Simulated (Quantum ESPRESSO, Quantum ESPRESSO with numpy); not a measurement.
# Carriers in Mg3ZnO4 (ordered alloy, x = 0.25, cubic ordering, run in its primitive cell, cell built by hand)

Wanted: the gap, valleys, effective masses and constant-relaxation-time transport of Mg3ZnO4 (ordered alloy, x = 0.25, cubic ordering, run in its primitive cell, cell built by hand).

Calculated with Quantum ESPRESSO 7.5; DFT PBEsol, scalar-relativistic, plane waves, GBRV ultrasoft pseudopotentials.

Report form: the programs' logs are mostly left out.

The structure was built from a prototype and need not be the compound's stable phase.

## 1. The starting structure

The structure is cubic, space group Pm-3m (No. 221). The conventional cell has a = 4.229 Å, b = 4.229 Å, c = 4.229 Å, α = 90.00°, β = 90.00°, γ = 90.00°. Nearest to Zn lie 6 O at 2.11 Å. Mg has 6 O at 2.11 Å nearest. Nearest to O lie 6 Mg at 2.11 Å. Nearest to O lie 4 Mg at 2.11 Å and 2 Zn at 2.11 Å. Farther neighbours and most contacts between anions are not listed.

## 2. A first look on a coarse mesh

A coarse mesh with broad smearing shows cheaply whether there is a gap and how far the cell is from rest. The later settings follow from it.

File probe.in:

```
 &control
    calculation='scf',
    prefix='x',
    outdir='./tmp',
    pseudo_dir='./pseudo',
    tprnfor=.true.,
    tstress=.true.,
    verbosity='high',
 /
 &system
    ibrav=0,
    nat=8,
    ntyp=3,
    ecutwfc=45.0,
    ecutrho=270.0,
    occupations='smearing',
    smearing='gaussian',
    degauss=0.01,
 /
 &electrons
    conv_thr=1.0d-07,
    mixing_beta=0.7,
    electron_maxstep=100,
 /
ATOMIC_SPECIES
 Zn     65.3800  Zn.upf
 Mg     24.3050  Mg.upf
 O      15.9990  O.upf
CELL_PARAMETERS angstrom
     4.229000000    0.000000000    0.000000000
     0.000000000    4.229000000    0.000000000
     0.000000000    0.000000000    4.229000000
ATOMIC_POSITIONS crystal
 Zn     0.000000000   0.000000000   0.000000000
 Mg     0.000000000   0.500000000   0.500000000
 Mg     0.500000000   0.000000000   0.500000000
 Mg     0.500000000   0.500000000   0.000000000
 O      0.500000000   0.500000000   0.500000000
 O      0.500000000   0.000000000   0.000000000
 O      0.000000000   0.500000000   0.000000000
 O      0.000000000   0.000000000   0.500000000
K_POINTS automatic
 4 4 4 0 0 0
```

Run with:

```bash
$ OMP_NUM_THREADS=1 mpirun -n 8 pw.x -nk 8 -in probe.in > probe.out
```

It took 11 s on 8 MPI ranks of Arm Neoverse N1, shared host; peak memory 0.09 GiB.

A gap read on the k-mesh alone can miss the band edges.

Numbers from this step:

```yaml
free_energy: -13147.7200 eV
energy_per_atom: -1643.4650 eV
volume_per_atom: 9.454 Å³
pressure: 0.01300 GPa
gap_on_the_ground_state_mesh: 2.242 eV
```

The cell starts near rest (0.0 GPa), and the mesh shows a gap of 2.24 eV.

## 3. Relaxation

Band edges move by tens of meV for each per cent of volume, so cell and ions are relaxed before anything is read from the bands.

relax.in, as its differences from probe.in of step 2:

```diff
@@ -1,3 +1,3 @@
  &control
-    calculation='scf',
+    calculation='vc-relax',
     prefix='x',
@@ -7,3 +7,5 @@
     tstress=.true.,
-    verbosity='high',
+    forc_conv_thr=2.0d-05,
+    etot_conv_thr=1.0d-07,
+    nstep=40,
  /
@@ -15,10 +17,14 @@
     ecutrho=270.0,
-    occupations='smearing',
-    smearing='gaussian',
-    degauss=0.01,
+    occupations='fixed',
+    nbnd=39,
  /
  &electrons
-    conv_thr=1.0d-07,
+    conv_thr=1.0d-11,
     mixing_beta=0.7,
     electron_maxstep=100,
+ /
+ &ions
+ /
+ &cell
+    press_conv_thr=0.1,
  /
@@ -42,2 +48,2 @@
 K_POINTS automatic
- 4 4 4 0 0 0
+ 6 6 6 0 0 0
```

Run with:

```bash
$ OMP_NUM_THREADS=1 mpirun -n 8 pw.x -nk 8 -in relax.in > relax.out
```

Wall time 50 s (8 MPI ranks); peak memory 0.1 GiB; 6.7 min of CPU time.

Little changed from the start: no atom moved by 0.005 Å and no cell edge by 0.1 %.

Numbers from this step:

* free energy: -13147.7209 eV
* energy per atom: -1643.4651 eV
* volume per atom: 9.458 Å³
* pressure: -0.001 GPa
* gap on the ground-state mesh: 2.240 eV

## 4. Ground state

The self-consistent density of the unstrained cell, on which its band runs build.

File scf.in:

```
 &control
    calculation='scf',
    prefix='x',
    outdir='./tmp',
    pseudo_dir='./pseudo',
    tprnfor=.true.,
    tstress=.true.,
 /
 &system
    ibrav=0,
    nat=8,
    ntyp=3,
    ecutwfc=45.0,
    ecutrho=270.0,
    occupations='fixed',
    nbnd=39,
 /
 &electrons
    conv_thr=1.0d-12,
    mixing_beta=0.7,
    electron_maxstep=100,
 /
ATOMIC_SPECIES
 Zn     65.3800  Zn.upf
 Mg     24.3050  Mg.upf
 O      15.9990  O.upf
CELL_PARAMETERS angstrom
     4.229553658    0.000000000    0.000000000
     0.000000000    4.229553658    0.000000000
     0.000000000    0.000000000    4.229553658
ATOMIC_POSITIONS crystal
 Zn     0.000000000   0.000000000   0.000000000
 Mg     0.000000000   0.500000000   0.500000000
 Mg     0.500000000   0.000000000   0.500000000
 Mg     0.500000000   0.500000000   0.000000000
 O      0.500000000   0.500000000   0.500000000
 O      0.500000000   0.000000000   0.000000000
 O      0.000000000   0.500000000   0.000000000
 O      0.000000000   0.000000000   0.500000000
K_POINTS automatic
 6 6 6 0 0 0
```

Run with:

```bash
$ OMP_NUM_THREADS=1 mpirun -n 8 pw.x -nk 8 -in scf.in > scf.out
```

The job ended after 19 s (8 MPI ranks; peak memory 0.1 GiB).

Numbers from this step:

* pressure: 0 GPa

At this level the gap is 2.24 eV on the k-mesh of the self-consistent run, which can miss the band edges.

## 5. Bands over the whole zone

A mesh of 12×12×12 points at fixed density shows where the extrema lie and feeds the interpolation.

nscf.in, as its differences from scf.in of step 4:

```diff
@@ -1,3 +1,4 @@
  &control
-    calculation='scf',
+  verbosity = 'high'
+    calculation='nscf',
     prefix='x',
@@ -5,6 +6,5 @@
     pseudo_dir='./pseudo',
-    tprnfor=.true.,
-    tstress=.true.,
  /
  &system
+  nbnd = 51
     ibrav=0,
@@ -15,5 +15,6 @@
     occupations='fixed',
-    nbnd=39,
  /
  &electrons
+  diago_full_acc = .true.
+  diago_thr_init = 1.0d-9
     conv_thr=1.0d-12,
@@ -40,2 +41,2 @@
 K_POINTS automatic
- 6 6 6 0 0 0
+ 12 12 12 0 0 0
```

Run with:

```bash
$ OMP_NUM_THREADS=1 mpirun -n 8 pw.x -nk 8 -in nscf.in > nscf.out
```

Run time: 24 s. Hardware: 8 MPI ranks; peak memory 0.08 GiB; 3.2 min of CPU time.

This step gave:

- gap on the band mesh: 2.240 eV

## 6. Bands along a path

The levels are followed along a path through the zone.

A path through the symmetry points, for the eye.

bands.in, as its differences from nscf.in of step 5:

```diff
@@ -2,3 +2,3 @@
   verbosity = 'high'
-    calculation='nscf',
+    calculation='bands',
     prefix='x',
@@ -40,3 +40,12 @@
  O      0.000000000   0.000000000   0.500000000
-K_POINTS automatic
- 12 12 12 0 0 0
+K_POINTS crystal
+ 50
+   0.000000000  0.000000000  0.000000000 1
+   0.000000000  0.062500000  0.000000000 1
+   0.000000000  0.125000000  0.000000000 1
+   0.000000000  0.187500000  0.000000000 1
+   0.000000000  0.250000000  0.000000000 1
+   0.000000000  0.312500000  0.000000000 1
+   0.000000000  0.375000000  0.000000000 1
+   0.000000000  0.437500000  0.000000000 1
+      [... 42 more points cut here ...]
```

Run with:

```bash
$ OMP_NUM_THREADS=1 mpirun -n 8 pw.x -nk 8 -in bands.in > bands.out
```

Wall time 16 s (8 MPI ranks); peak memory 0.08 GiB.

Electronic bands along the path, in eV, zero at the Fermi or highest occupied level of the dense run; v1 is the highest filled band, c1 the lowest empty one:

```csv
point,v4,v3,v2,v1,c1,c2,c3,c4
Γ,-2.46,-1.15,-1.15,-1.15,2.24,5.98,8.62,8.62
halfway,-2.32,-2.10,-1.34,-1.34,3.68,6.75,8.83,9.05
X,-2.00,-2.00,-1.65,-1.65,5.55,6.74,9.26,9.94
halfway,-2.05,-2.02,-1.66,-0.77,6.07,7.10,9.09,9.42
M,-1.76,-1.74,-1.74,0.00,7.32,7.72,7.72,8.28
halfway,-2.30,-1.88,-1.58,-0.92,4.52,7.37,8.89,8.97
Γ,-2.46,-1.15,-1.15,-1.15,2.24,5.98,8.62,8.62
halfway,-1.78,-1.78,-1.04,-1.04,4.97,7.59,8.35,8.35
R,-1.52,-1.52,0.00,0.00,6.13,6.13,6.13,6.67
halfway,-1.85,-1.61,-1.25,-0.68,6.16,6.86,8.12,8.28
X,-2.00,-2.00,-1.65,-1.65,5.55,6.74,9.26,9.94
jump to R,-1.52,-1.52,0.00,0.00,6.13,6.13,6.13,6.67
halfway,-1.63,-1.63,-1.25,0.00,6.77,6.85,6.85,7.35
M,-1.76,-1.74,-1.74,0.00,7.32,7.72,7.72,8.28
```

The path shows an indirect gap of 2.24 eV (valence top at M, conduction bottom at Γ). The least direct gap is 3.39 eV.

## 7. Effective masses

Central differences along 13 directions give the curvature at each extremum. Two step lengths are used, which the caption names.

bands.in: that of step 6 with these lines changed.

```diff
@@ -41,11 +41,11 @@
 K_POINTS crystal
- 50
+ 106
    0.000000000  0.000000000  0.000000000 1
-   0.000000000  0.062500000  0.000000000 1
-   0.000000000  0.125000000  0.000000000 1
-   0.000000000  0.187500000  0.000000000 1
-   0.000000000  0.250000000  0.000000000 1
-   0.000000000  0.312500000  0.000000000 1
-   0.000000000  0.375000000  0.000000000 1
-   0.000000000  0.437500000  0.000000000 1
-      [... 42 more points cut here ...]
+   0.005385235  0.000000000  0.000000000 1
+   0.000000000  0.005385235  0.000000000 1
+   0.000000000  0.000000000  0.005385235 1
+   0.003807936  0.003807936  0.000000000 1
+   0.003807936 -0.003807936  0.000000000 1
+   0.003807936  0.000000000  0.003807936 1
+   0.003807936  0.000000000 -0.003807936 1
+      [... 98 more points cut here ...]
```

Run time: 27 s. Hardware: 8 MPI ranks; peak memory 0.08 GiB.

This step gave:

| Quantity | Value |
| --- | --- |
| gap | 2.240 eV |
| least direct gap at the extrema | 3.389 eV |

Principal masses from central differences at 0.008 and 0.03 1/Å; none where several bands meet, where no mass tensor could be fitted or where the gap at the point is too small for a parabola; 0.04 and 0.08 1/Å away from Γ, extrapolated to zero step, since the plane-wave count jumps with k. Band extrema:

```csv
band,point,k1,k2,k3,valleys in the zone,degeneracy,E - E_VBM (eV),direct gap there (eV),m1 (m_e),m2 (m_e),m3 (m_e),DOS mass of one valley (m_e),conductivity mass (m_e),non-parabolicity (1/eV)
conduction,Γ,0,0,0,1,1,2.24,3.389,0.274,0.274,0.274,0.274,0.274,-
valence,M,0,-0.5,-0.5,3,1,0,7.316,-,-,-,-,-,-
```

Cartesian directions of the cell. Directional masses, by row:

```csv
band,point,branch from the edge,offset from the edge (eV),m along 100 (m_e),m along 010 (m_e),m along 001 (m_e),m along 110 (m_e),m along 101 (m_e),m along 011 (m_e),m along 111 (m_e)
conduction,Γ,1,0,0.274,0.274,0.274,0.274,0.274,0.274,0.274
valence,M,1,0,-,0.625,0.625,1.25,1.25,0.626,0.937
```

The band alignment (eV, zero at the valence-band maximum):

```csv
,energy (eV)
conduction Γ,2.24
valence M,0.00
```

The refined gap is 2.240 eV, within a few meV of the value on the ground-state mesh.

## 8. Transport from the interpolated bands

Boltzmann transport with one relaxation time: doping only moves the chemical potential, and τ drops out of the Seebeck and Hall coefficients.

This step: DFT PBEsol, scalar-relativistic, plane waves, GBRV ultrasoft pseudopotentials (Quantum ESPRESSO with numpy post-processing).

This step gave:

* hole density-of-states mass at 300 K: 6.44 m_e, all valleys
* electron density-of-states mass at 300 K: 0.276 m_e, all valleys; rough where light
* gap used: 2.240 eV

Rigid bands, constant relaxation time; rows that the mesh does not resolve are left out; x, y and z agree. Transport, by row, the first 40 of 46 rows:

```csv
T (K),"doping (cm^-3, + holes)",mu - E_VBM (eV),S x (uV/K),sigma/tau x (1/(Ω m s)),kappa_e/tau x (W/(m K s)),S² sigma/tau x (W/(m K² s)),"R_H, B along z (cm³/C)",Lorenz number (1e-8 V²/K²),conductivity mass (m_e),minority/majority carriers,mean S with tau ~ 1/DOS (uV/K)
300,-1.00e21,3.272,-10.1,6.44e19,4.80e14,6.53e9,-0.00626,2.48,0.437,4.40e-56,-2.1
300,-3.00e20,2.76,-20,2.39e19,1.74e14,9.58e9,-0.0208,2.43,0.354,6.00e-47,-9.4
300,-1.00e20,2.504,-40.2,8.92e18,6.32e13,1.44e10,-0.0623,2.36,0.316,3.50e-42,-22.4
300,-3.00e19,2.359,-83.7,2.86e18,1.88e13,2.00e10,-0.208,2.19,0.296,3.20e-39,-51.5
300,-3.00e18,2.242,-238.1,2.97e17,1.71e12,1.69e10,-2.08,1.91,0.284,2.90e-36,-194.9
300,-1.00e18,2.209,-328.6,9.95e16,5.58e11,1.07e10,-6.24,1.87,0.283,3.20e-35,-282.9
300,-1.00e17,2.147,-525.1,9.97e15,5.53e10,2.75e9,-62.4,1.85,0.283,3.40e-33,-478.1
300,1.00e17,0.215,885.9,3.12e15,1.34e10,2.45e9,45.3,1.43,0.903,3.50e-33,880.6
300,1.00e18,0.1555,687.4,3.12e16,1.34e11,1.47e10,4.53,1.43,0.903,3.50e-35,682.2
300,3.00e18,0.127,592.8,9.36e16,4.02e11,3.29e10,1.51,1.43,0.903,3.90e-36,587.5
300,1.00e19,0.0957,489,3.12e17,1.34e12,7.46e10,0.452,1.44,0.904,3.40e-37,483.8
300,3.00e19,0.0666,394.3,9.35e17,4.05e12,1.45e11,0.151,1.44,0.904,3.70e-38,389.1
300,1.00e20,0.0332,290.5,3.11e18,1.38e13,2.63e11,0.045,1.48,0.905,3.10e-39,285.5
300,3.00e20,-0.002,196.2,9.29e18,4.37e13,3.58e11,0.0148,1.57,0.91,2.60e-40,191.5
300,1.00e21,-0.0604,98.2,3.01e19,1.68e14,2.91e11,0.00431,1.86,0.935,8.20e-42,94.7
600,-1.00e21,3.269,-20.7,6.47e19,9.39e14,2.76e10,-0.00622,2.42,0.436,2.90e-28,-5.5
600,-3.00e20,2.755,-41,2.38e19,3.37e14,4.00e10,-0.0208,2.36,0.356,2.00e-23,-20.3
600,-1.00e20,2.496,-78.4,8.80e18,1.17e14,5.41e10,-0.0625,2.22,0.32,9.00e-21,-44.3
600,-3.00e19,2.341,-146.7,2.79e18,3.38e13,6.00e10,-0.208,2.02,0.303,6.00e-19,-100.7
600,-1.00e19,2.253,-227.8,9.49e17,1.09e13,4.92e10,-0.625,1.91,0.297,9.80e-18,-178.4
600,-3.00e18,2.18,-326.2,2.87e17,3.21e12,3.05e10,-2.08,1.87,0.295,1.40e-16,-275.2
600,-1.00e18,2.119,-419.3,9.59e16,1.07e12,1.69e10,-6.25,1.85,0.294,1.30e-15,-367.7
600,-1.00e17,1.999,-617,9.60e15,1.06e11,3.65e9,-62.5,1.84,0.294,1.30e-13,-565.1
600,1.00e17,0.4663,943.8,2.98e15,2.50e10,2.66e9,44.2,1.4,0.944,1.30e-13,939.5
600,1.00e18,0.3473,745.4,2.98e16,2.50e11,1.66e10,4.42,1.4,0.944,1.30e-15,741.1
600,3.00e18,0.2904,650.7,8.96e16,7.51e11,3.79e10,1.47,1.4,0.944,1.50e-16,646.4
600,1.00e19,0.2279,546.9,2.98e17,2.50e12,8.93e10,0.442,1.4,0.944,1.30e-17,542.7
600,3.00e19,0.1705,452.3,8.95e17,7.53e12,1.83e11,0.147,1.4,0.945,1.50e-18,448
600,1.00e20,0.106,348.5,2.98e18,2.53e13,3.62e11,0.0442,1.42,0.946,1.30e-19,344.3
600,3.00e20,0.0428,254,8.88e18,7.81e13,5.73e11,0.0147,1.46,0.952,1.20e-20,250
600,1.00e21,-0.0437,151.8,2.90e19,2.82e14,6.67e11,0.00439,1.62,0.973,7.00e-22,148.5
900,-3.00e20,2.746,-61,2.36e19,4.84e14,8.75e10,-0.0208,2.28,0.359,1.70e-15,-31.6
900,-1.00e20,2.48,-111.7,8.64e18,1.64e14,1.08e11,-0.0626,2.1,0.326,1.60e-13,-69.1
900,-3.00e19,2.309,-192.3,2.72e18,4.75e13,1.00e11,-0.209,1.94,0.311,4.90e-12,-140.5
900,-1.00e19,2.199,-278.9,9.20e17,1.55e13,7.16e10,-0.626,1.88,0.306,6.10e-11,-224.6
900,-3.00e18,2.096,-379.7,2.78e17,4.62e12,4.01e10,-2.09,1.85,0.304,7.60e-10,-324.3
900,-1.00e18,2.009,-473.5,9.28e16,1.54e12,2.08e10,-6.26,1.84,0.304,7.10e-9,-417.8
900,-1.00e17,1.829,-671.5,9.28e15,1.54e11,4.19e9,-62.6,1.84,0.304,7.20e-7,-615.7
900,1.00e17,0.7316,977.1,2.86e15,3.49e10,2.74e9,44.6,1.35,0.984,7.20e-7,973
900,1.00e18,0.553,778.7,2.86e16,3.49e11,1.74e10,4.46,1.35,0.984,7.20e-9,774.9
```

Mean of the diagonal. Seebeck coefficient against p-type doping:

```csv
p-type doping (cm^-3),300 K (μV/K),600 K (μV/K),900 K (μV/K)
1.0e17,886,944,977
1.0e18,687,745,779
3.0e18,593,651,684
1.0e19,489,547,580
3.0e19,394,452,486
1.0e20,290,348,382
3.0e20,196,254,287
1.0e21,98.2,152,184
```

The density of states has structure finer than the step of the table below, so its rows give means over 0.2 eV, whole bins alone (the curve runs from -1.5 to 3.74 eV). Peaks (eV: height): -1.16: 4.43, -0.94: 2.61, -0.86: 2.58, -0.80: 2.01, -0.66: 2.15, -0.60: 1.73.

Table of density of states by energy, zero at the valence-band maximum; means over each step:

```csv
energy (eV),density of states (states/eV/cell)
-1.4,2.97
-1.2,3.33
-1.0,2.18
-0.8,1.61
-0.6,1.42
-0.4,1.30
-0.2,1.26
0.0,0.607
0.2,0
0.4,0
0.6,0
0.8,0
1.0,0
1.2,0
1.4,0
1.6,0
1.8,0
2.0,0
2.2,0.00360
2.4,0.0330
2.6,0.0551
2.8,0.0789
3.0,0.101
3.2,0.124
3.4,0.155
3.6,0.182
```

Settings: bands on 12×12×12 points, 599 star functions (5 a point), sums on 77×77×77; no shift of the gap.

The thermal density-of-states mass of electrons, 0.28 mₑ, agrees with 0.27 mₑ from the curvature and the valley count.

## 9. Summary of results

* gap: 2.240 eV, indirect
* valence-band maximum: M
* conduction-band minimum: Γ
* electron masses (mₑ): 0.274, 0.274, 0.274
* hole valleys: 3
* hole masses along [100], from the top branch down (mₑ): 
* hole masses along [111], from the top branch down (mₑ): 0.937
* Seebeck coefficient at 300 K, p-type 1e19 cm⁻³ (x, y, z): 489, 489, 489 µV/K

**Reading.** Mg3ZnO4 (ordered alloy, x = 0.25, cubic ordering, run in its primitive cell, cell built by hand) has an indirect gap of 2.24 eV at this level, from M to Γ, with conductivity masses of 0.27 mₑ (from the curvature) for electrons and 0.90 mₑ (thermal average) for holes. The conduction valley is nearly isotropic. At 1e20 cm⁻³ and 300 K the power factor over τ is larger for holes, by a factor of 18; equal relaxation times are assumed, which favours heavy bands. Between 1e17 and 1e18 cm⁻³ the Seebeck coefficient of holes falls by 198 µV/K, the (k/e) ln 10 = 198 µV/K a decade of a non-degenerate gas. At 300 K and 1e18 cm⁻³ the holes give a Lorenz number of 1.43e-8 V²/K², against 1.86e-8 for one parabolic band: bands that are flat along one direction or narrow against kT pull it down (1.49e-8 in two dimensions). Semilocal functionals usually give gaps that are too small, and light masses that are too light along with them. One small ordered cell stands for the alloy; a random alloy has other splittings and another bowing.

[Launcher and loader lines and one remark on files are left out of these logs.]

[Logs are printed without paths, hosts, clocks, repeated set-up lines and the standing remarks that a program may print on its own settings, such as how far it seeks lower states.]

[Hosts, paths, dates, database ids (printed as entryN), source tags and the programs' standing remarks are cut or masked in the printed files.]
